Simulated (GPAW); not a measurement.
Entries from a set of simulations; values are calculated unless marked as measured.

### Geometry or basis: what sets the conductance of BN in line between two Mo chains

The cell holds 18 atoms: 16 Mo, 1 B and 1 N. Its edges and angles: a = 9.000 Å, b = 9.000 Å, c = 38.625 Å, α = 90.0°, β = 90.0°, γ = 90.0°. Regions: left lead, 8 atoms (8 Mo); channel, 2 atoms (1 B and 1 N); right lead, 8 atoms (8 Mo). Vacuum lies along a and b. The structure is stacked along c, and the current runs across the ab planes.

```
method                                             : GPAW LCAO, PAW setups; Landauer transmission from Green's functions with principal layers (ASE), zero bias (and 2 further levels or steps)
program                                            : GPAW 26.7.0
settings of one run                                : DZP basis, PBE, grid spacing 0.18 Å, smearing width 0.1 eV, energies (-2, 2, 0.025) eV, broadening 0.0001 eV, 1×1×2 SCF mesh, 10 k-points along the leads, period 11.25 Å, temperature 300 K, bias (0.1, 0.2, 0.5, 1, 1.5, 2) V
cost                                               : 7 runs, 73 min in all on 1 thread of Arm Neoverse V1, shared host (the runs of this entry)
notes                                              : The leads kept an estimated spacing and the cell its length, so the junction may be under some tension or compression. The geometry comes from the orbital basis, which tends to overbind, and kept the symmetry of the start, so a structure of lower symmetry may lie lower. The run had no spin polarisation, so a magnetic state, which chains and small molecules with open shells often have, wasn’t tested. The currents use the zero-bias T(E) throughout, which holds only while the bias is small against the distance to the nearest feature.
conductance                                        : 0.310 G₀
transmission at the Fermi level, mean of the spins : 0.310
```

In the dzp basis the junction conducts 0.310 G₀ at 300 K, with T = 0.310 a spin at the Fermi level; the sz basis reaches that conductance within 10 %. Relaxation moved atoms by up to 0.23 Å and took the conductance from 1.44 to 0.310 G₀, as a ratio a larger change than the step from dzp to the minimal basis.

[Logs are printed without paths, hosts, clocks, repeated set-up lines and the standing remarks that a program may print on its own settings, such as how far it seeks lower states.]

[Hosts, paths, dates, database ids (printed as entryN), source tags and the programs' standing remarks are cut or masked in the printed files.]
